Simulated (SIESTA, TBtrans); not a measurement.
## Transport through 5 layers of LiF(001) between Fe (100) leads (relaxed at zero bias, lead layers held)

Which level of theory is enough for the transmission of 5 layers of LiF(001) between Fe (100) leads (relaxed at zero bias, lead layers held)? The current runs along the third cell vector; the first and last atoms are layers of the leads.

Calculated with SIESTA 5.4.2 and TBtrans 5.4.2; PBE, numerical atomic orbitals (DZP), PseudoDojo norm-conserving files converted to PSML; other levels are named step by step, in the first sound run; inputs show where later runs differ.

This is a report of a sequence of runs, with most program output left out.

### 1. Set-up

The cell holds 27 atoms: 17 Fe, 5 F and 5 Li. Its edges and angles: a = 2.866 Å, b = 2.866 Å, c = 35.588 Å, α = 90.0°, β = 90.0°, γ = 90.0°. Regions: left electrode layer, 6 atoms (6 Fe); scattering region, 15 atoms (5 Fe, 5 F and 5 Li); right electrode layer, 6 atoms (6 Fe). The structure's axis is c.

### 2. Relaxing the channel

Contact distances set the coupling to the leads, so they are relaxed before any transport step; the lead layers are held so that they stay copies of the electrode cell.

RELAX.fdf reads:

```
SystemLabel RELAX
NumberOfAtoms 27
NumberOfSpecies 3
%block ChemicalSpeciesLabel
  1 26 Fe
  2 9 F
  3 3 Li
%endblock ChemicalSpeciesLabel
LatticeConstant 1.0 Ang
%block LatticeVectors
  2.866000 0.000000 0.000000
  0.000000 2.866000 0.000000
  0.000000 0.000000 35.588000
%endblock LatticeVectors
AtomicCoordinatesFormat Ang
%block AtomicCoordinatesAndAtomicSpecies
  0.000000 0.000000 0.716500 1
  1.433000 1.433000 2.149500 1
  0.000000 0.000000 3.582500 1
  1.433000 1.433000 5.015500 1
  0.000000 0.000000 6.448500 1
  1.433000 1.433000 7.881500 1
  0.000000 0.000000 9.314500 1
  1.433000 1.433000 10.747500 1
  1.433000 1.433000 12.997500 2
  0.000000 0.000000 12.997500 3
  0.000000 0.000000 15.037500 2
  1.433000 1.433000 15.037500 3
  1.433000 1.433000 17.077500 2
  0.000000 0.000000 17.077500 3
  0.000000 0.000000 19.117500 2
  1.433000 1.433000 19.117500 3
  1.433000 1.433000 21.157500 2
  0.000000 0.000000 21.157500 3
  1.433000 1.433000 23.407500 1
  0.000000 0.000000 24.840500 1
  1.433000 1.433000 26.273500 1
  0.000000 0.000000 27.706500 1
  1.433000 1.433000 29.139500 1
  0.000000 0.000000 30.572500 1
  1.433000 1.433000 32.005500 1
  0.000000 0.000000 33.438500 1
  1.433000 1.433000 34.871500 1
%endblock AtomicCoordinatesAndAtomicSpecies
%block DM.InitSpin
  1 2.60
  2 2.60
  3 2.60
  4 2.60
  5 2.60
  6 2.60
  7 2.60
  8 2.60
  19 2.60
  20 2.60
  21 2.60
  22 2.60
  23 2.60
  24 2.60
  25 2.60
  26 2.60
  27 2.60
%endblock DM.InitSpin
XC.Functional GGA
XC.Authors PBE
PAO.BasisSize DZP
PAO.EnergyShift 0.01 Ry
PAO.SplitNorm 0.15
Mesh.Cutoff 200 Ry
ElectronicTemperature 1200 K
Spin polarized
MaxSCFIterations 100
SCF.MustConverge false
SCF.DM.Tolerance 0.001
SCF.H.Tolerance 0.01 eV
SCF.Mixer.Method Pulay
SCF.Mixer.Weight 0.1
SCF.Mixer.History 8
WriteMullikenPop 1
PAO.Polarization.NonPerturbative true
%block kgrid.MonkhorstPack
  4 0 0 0.0
  0 4 0 0.0
  0 0 1 0.0
%endblock kgrid.MonkhorstPack
Diag.ParallelOverK true
MD.TypeOfRun Broyden
MD.Steps 14
MD.MaxForceTol 0.1 eV/Ang
MD.MaxDispl 0.15 Ang
Geometry.Must.Converge false
WriteForces true
WriteMDXmol true
%block Geometry.Constraints
  atom [1 -- 6]
  atom [22 -- 27]
%endblock Geometry.Constraints
```

Run with:

```console
$ OMP_NUM_THREADS=1 mpirun -n 4 siesta RELAX.fdf > relax.out
```

Run time: 11 min. Hardware: 4 MPI ranks of Arm Neoverse V1, shared host; peak memory 1.2 GiB.

Relaxation path:

| step | energy less that of the first step (eV) |
| --- | --- |
| 1 | 0.0000 |
| 2 | -0.0371 |
| 3 | -0.0814 |
| 4 | -0.0933 |

The atoms that moved most (Å):

| atom | dx | dy | dz | length |
| --- | --- | --- | --- | --- |
| Fe8 | 0.000 | 0.000 | -0.067 | 0.067 |
| Fe19 | 0.000 | 0.000 | 0.065 | 0.065 |
| F17 | 0.000 | 0.000 | -0.024 | 0.024 |
| F9 | 0.000 | 0.000 | 0.023 | 0.023 |
| Fe20 | 0.000 | 0.000 | -0.021 | 0.021 |
| Fe7 | 0.000 | 0.000 | 0.020 | 0.020 |
| Li18 | 0.000 | 0.000 | 0.017 | 0.017 |
| Li10 | 0.000 | 0.000 | -0.017 | 0.017 |

The relaxed structure:

```xyz
27
Lattice="2.8660 0.0000 0.0000 0.0000 2.8660 0.0000 0.0000 0.0000 35.5880" Properties=species:S:1:pos:R:3 pbc="T T T"
Fe    0.0000    0.0000    0.7165
Fe    1.4330    1.4330    2.1495
Fe    0.0000    0.0000    3.5825
Fe    1.4330    1.4330    5.0155
Fe    0.0000    0.0000    6.4485
Fe    1.4330    1.4330    7.8815
Fe    0.0000    0.0000    9.3345
Fe    1.4330    1.4330   10.6808
F     1.4330    1.4330   13.0207
Li    0.0000    0.0000   12.9808
F     0.0000    0.0000   15.0386
Li    1.4330    1.4330   15.0440
F     1.4330    1.4330   17.0774
Li    0.0000    0.0000   17.0776
F     0.0000    0.0000   19.1162
Li    1.4330    1.4330   19.1110
F     1.4330    1.4330   21.1331
Li    0.0000    0.0000   21.1743
Fe    1.4330    1.4330   23.4729
Fe    0.0000    0.0000   24.8199
Fe    1.4330    1.4330   26.2819
Fe    0.0000    0.0000   27.7065
Fe    1.4330    1.4330   29.1395
Fe    0.0000    0.0000   30.5725
Fe    1.4330    1.4330   32.0055
Fe    0.0000    0.0000   33.4385
Fe    1.4330    1.4330   34.8715
```

Numbers from this step:

| Item | Value |
| --- | --- |
| free energy | -62311.4131 eV |
| Fermi energy | -5.155 eV |
| orbitals | 418 |
| largest force component on a free atom | 0.09934 eV/Å |
| geometry steps | 5 |

Mulliken moment by element, in μB:

| element | atoms | mean | spread (r.m.s.) | least | largest |
| --- | --- | --- | --- | --- | --- |
| Fe | 17 | 2.43 | 0.24 | 2.30 | 3.05 |
| F | 5 | 0.01 | 0.01 | 0.00 | 0.02 |
| Li | 5 | -0.01 | 0.02 | -0.04 | 0.01 |

The atoms farthest from the mean of their element:

| atom | x, y, z (Å) | Mulliken moment (μB) |
| --- | --- | --- |
| Fe19 | 1.43, 1.43, 23.47 | 3.05 |
| Fe8 | 1.43, 1.43, 10.68 | 3.05 |
| Fe24 | 0.00, 0.00, 30.57 | 2.30 |
| Fe3 | 0.00, 0.00, 3.58 | 2.30 |
| Fe22 | 0.00, 0.00, 27.71 | 2.30 |
| Fe26 | 0.00, 0.00, 33.44 | 2.31 |
| Fe1 | 0.00, 0.00, 0.72 | 2.31 |
| Fe4 | 1.43, 1.43, 5.02 | 2.31 |

The path lists 4 of the run's 5 geometries; the energy of the last one is missing from the table. From the first geometry to the last the energy changes by -0.0961 eV.

### 3. One principal layer of the lead

This step: PBE, numerical atomic orbitals (DZP), PseudoDojo norm-conserving files converted to PSML; periodic bulk run (SIESTA 5.4.2).

System of this step: principal layer of the lead. The cell holds 6 atoms: 6 Fe. Its edges and angles: a = 2.866 Å, b = 2.866 Å, c = 8.598 Å, α = 90.0°, β = 90.0°, γ = 90.0°. The structure's axis is c.

First the electrode alone: a periodic run of one principal layer, saved for the self-energies. Its Fermi level is the reference for all that follows.

ELEC.fdf reads:

```
SystemLabel ELEC
NumberOfAtoms 6
NumberOfSpecies 3
%block ChemicalSpeciesLabel
  1 26 Fe
  2 9 F
  3 3 Li
%endblock ChemicalSpeciesLabel
LatticeConstant 1.0 Ang
%block LatticeVectors
  2.866000 0.000000 0.000000
  0.000000 2.866000 0.000000
  0.000000 0.000000 8.598000
%endblock LatticeVectors
AtomicCoordinatesFormat Ang
%block AtomicCoordinatesAndAtomicSpecies
  0.000000 0.000000 0.716500 1
  1.433000 1.433000 2.149500 1
  0.000000 0.000000 3.582500 1
  1.433000 1.433000 5.015500 1
  0.000000 0.000000 6.448500 1
  1.433000 1.433000 7.881500 1
%endblock AtomicCoordinatesAndAtomicSpecies
%block DM.InitSpin
  1 2.60
  2 2.60
  3 2.60
  4 2.60
  5 2.60
  6 2.60
%endblock DM.InitSpin
XC.Functional GGA
XC.Authors PBE
PAO.BasisSize DZP
PAO.EnergyShift 0.01 Ry
PAO.SplitNorm 0.15
Mesh.Cutoff 300 Ry
ElectronicTemperature 300 K
Spin polarized
MaxSCFIterations 200
SCF.MustConverge true
SCF.DM.Tolerance 0.0001
SCF.H.Tolerance 0.001 eV
SCF.Mixer.Method Pulay
SCF.Mixer.Weight 0.05
SCF.Mixer.History 10
WriteMullikenPop 1
PAO.Polarization.NonPerturbative true
%block kgrid.MonkhorstPack
  10 0 0 0.0
  0 10 0 0.0
  0 0 12 0.0
%endblock kgrid.MonkhorstPack
Diag.ParallelOverK true
TS.HS.Save true
TS.DE.Save true
```

Run with:

```console
$ OMP_NUM_THREADS=1 mpirun -n 4 siesta ELEC.fdf > periodic.lead.out
```

Run time: 60 s. Hardware: 4 MPI ranks; peak memory 0.76 GiB.

This step gave:

```
free energy                                    : -20457.8664 eV
Fermi energy                                   : -4.718 eV
orbitals                                       : 114
largest coupling past the next principal layer : 0 eV
```

Mulliken moment by atom:

| atom | Mulliken moment (μB) |
| --- | --- |
| Fe1 | 2.31 |
| Fe2 | 2.31 |
| Fe3 | 2.31 |
| Fe4 | 2.31 |
| Fe5 | 2.31 |
| Fe6 | 2.31 |

SIESTA lists orbital radii in bohr. The longest on the lead's atoms, 6.58 bohr, is 3.48 Å, so two such orbitals overlap up to 6.96 Å; the nearest atoms of layers two apart are 10.23 Å apart. The projectors of the pseudopotentials let the Hamiltonian reach a little farther than the overlap.

A principal layer may touch only the next one. The stored Hamiltonian has no element past the next layer.

### 4. The junction at zero bias, case PBE, DZP, periodic

This step: PBE, numerical atomic orbitals (DZP), PseudoDojo norm-conserving files converted to PSML; periodic run of the junction (SIESTA 5.4.2).

System of this step: 5 layers of LiF(001) between Fe (100) leads as built, then relaxed. The cell holds 27 atoms: 17 Fe, 5 F and 5 Li. Cell: a = 2.866 Å, b = 2.866 Å, c = 35.588 Å, α = 90.0°, β = 90.0°, γ = 90.0°. Regions: left electrode layer, 6 atoms (6 Fe); scattering region, 15 atoms (5 Fe, 5 F and 5 Li); right electrode layer, 6 atoms (6 Fe). The structure's axis is c.

The junction runs as a periodic cell, and its Hamiltonian is saved for the transmission.

DEV.fdf reads:

```
SystemLabel DEV
NumberOfAtoms 27
NumberOfSpecies 3
%block ChemicalSpeciesLabel
  1 26 Fe
  2 9 F
  3 3 Li
%endblock ChemicalSpeciesLabel
LatticeConstant 1.0 Ang
%block LatticeVectors
  2.866000 0.000000 0.000000
  0.000000 2.866000 0.000000
  0.000000 0.000000 35.588000
%endblock LatticeVectors
AtomicCoordinatesFormat Ang
%block AtomicCoordinatesAndAtomicSpecies
  0.000000 0.000000 0.716500 1
  1.433000 1.433000 2.149500 1
  0.000000 0.000000 3.582500 1
  1.433000 1.433000 5.015500 1
  0.000000 0.000000 6.448500 1
  1.433000 1.433000 7.881500 1
  0.000000 -0.000000 9.334538 1
  1.433000 1.433000 10.680762 1
  1.433000 1.433000 13.020673 2
  0.000000 0.000000 12.980773 3
  0.000000 0.000000 15.038613 2
  1.433000 1.433000 15.044044 3
  1.433000 1.433000 17.077369 2
  0.000000 0.000000 17.077595 3
  0.000000 0.000000 19.116192 2
  1.433000 1.433000 19.111037 3
  1.433000 1.433000 21.133149 2
  0.000000 0.000000 21.174260 3
  1.433000 1.433000 23.472902 1
  0.000000 0.000000 24.819865 1
  1.433000 1.433000 26.281857 1
  0.000000 0.000000 27.706500 1
  1.433000 1.433000 29.139500 1
  0.000000 0.000000 30.572500 1
  1.433000 1.433000 32.005500 1
  0.000000 0.000000 33.438500 1
  1.433000 1.433000 34.871500 1
%endblock AtomicCoordinatesAndAtomicSpecies
%block DM.InitSpin
  1 2.60
  2 2.60
  3 2.60
  4 2.60
  5 2.60
  6 2.60
  7 2.60
  8 2.60
  19 2.60
  20 2.60
  21 2.60
  22 2.60
  23 2.60
  24 2.60
  25 2.60
  26 2.60
  27 2.60
%endblock DM.InitSpin
XC.Functional GGA
XC.Authors PBE
PAO.BasisSize DZP
PAO.EnergyShift 0.01 Ry
PAO.SplitNorm 0.15
Mesh.Cutoff 300 Ry
ElectronicTemperature 300 K
Spin polarized
MaxSCFIterations 200
SCF.MustConverge true
SCF.DM.Tolerance 0.0001
SCF.H.Tolerance 0.001 eV
SCF.Mixer.Method Pulay
SCF.Mixer.Weight 0.05
SCF.Mixer.History 10
WriteMullikenPop 1
PAO.Polarization.NonPerturbative true
%block kgrid.MonkhorstPack
  10 0 0 0.0
  0 10 0 0.0
  0 0 2 0.0
%endblock kgrid.MonkhorstPack
%block TS.Elecs
  Left
  Right
%endblock TS.Elecs
%block TS.Elec.Left
  HS ELEC.TSHS
  DM-init bulk
  chemical-potential Left
  semi-inf-direction -A3
  electrode-position 1
  bulk true
  Eta 0.0001 eV
  Out-of-core false
  tbt.Out-of-core false
%endblock TS.Elec.Left
%block TS.Elec.Right
  HS ELEC.TSHS
  DM-init bulk
  chemical-potential Right
  semi-inf-direction +A3
  electrode-position end -1
  bulk true
  Eta 0.0001 eV
  Out-of-core false
  tbt.Out-of-core false
%endblock TS.Elec.Right
%block TS.ChemPots
  Left
  Right
%endblock TS.ChemPots
%block TS.ChemPot.Left
  mu V/2
  contour.eq
    begin
      C-Left
      T-Left
    end
%endblock TS.ChemPot.Left
%block TS.Contour.C-Left
  part circle
  from -110.0 eV + V/2 to -10 kT + V/2
  points 40
  method g-legendre
%endblock TS.Contour.C-Left
%block TS.Contour.T-Left
  part tail
  from prev to inf
  points 10
  method g-fermi
%endblock TS.Contour.T-Left
%block TS.ChemPot.Right
  mu -V/2
  contour.eq
    begin
      C-Right
      T-Right
    end
%endblock TS.ChemPot.Right
%block TS.Contour.C-Right
  part circle
  from -110.0 eV - V/2 to -10 kT - V/2
  points 40
  method g-legendre
%endblock TS.Contour.C-Right
%block TS.Contour.T-Right
  part tail
  from prev to inf
  points 10
  method g-fermi
%endblock TS.Contour.T-Right
TS.Elecs.Neglect.Principal true
TS.Contours.Eq.Pole 2.5 eV
%block TS.Contours.nEq
  neq
%endblock TS.Contours.nEq
%block TS.Contour.nEq.neq
  part line
  from -|V|/2 - 5 kT to |V|/2 + 5 kT
  delta 0.02 eV
  method mid-rule
%endblock TS.Contour.nEq.neq
Diag.ParallelOverK true
SaveElectrostaticPotential true
DM.UseSaveDM true
SolutionMethod diagon
TS.HS.Save true
```

Run with:

```console
$ OMP_NUM_THREADS=1 mpirun -n 4 siesta DEV.fdf > periodic.scf0.out
```

Wall time 15 min (4 MPI ranks); peak memory 1.2 GiB.

This step gave:

```
free energy  : -62311.6336 eV
Fermi energy : -5.232 eV
orbitals     : 418
```

Mulliken moment by element, in μB:

| element | atoms | mean | spread (r.m.s.) | least | largest |
| --- | --- | --- | --- | --- | --- |
| Fe | 17 | 2.46 | 0.24 | 2.31 | 3.10 |
| F | 5 | 0.01 | 0.01 | 0.00 | 0.02 |
| Li | 5 | -0.01 | 0.02 | -0.04 | 0.01 |

The atoms farthest from the mean of their element:

| atom | x, y, z (Å) | Mulliken moment (μB) |
| --- | --- | --- |
| Fe8 | 1.43, 1.43, 10.68 | 3.10 |
| Fe19 | 1.43, 1.43, 23.47 | 3.10 |
| Fe27 | 1.43, 1.43, 34.87 | 2.31 |
| Fe1 | 0.00, 0.00, 0.72 | 2.32 |
| Fe26 | 0.00, 0.00, 33.44 | 2.32 |
| Fe25 | 1.43, 1.43, 32.01 | 2.32 |
| Fe2 | 1.43, 1.43, 2.15 | 2.32 |
| Fe24 | 0.00, 0.00, 30.57 | 2.33 |

This run is periodic; the leads' self-energies come in only at the next step.

(Continued in part 2 of 3.)

[Logs are printed without paths, hosts, clocks, repeated set-up lines and the standing remarks that a program may print on its own settings, such as how far it seeks lower states.]

[Hosts, paths, dates, database ids (printed as entryN), source tags and the programs' standing remarks are cut or masked in the printed files.]
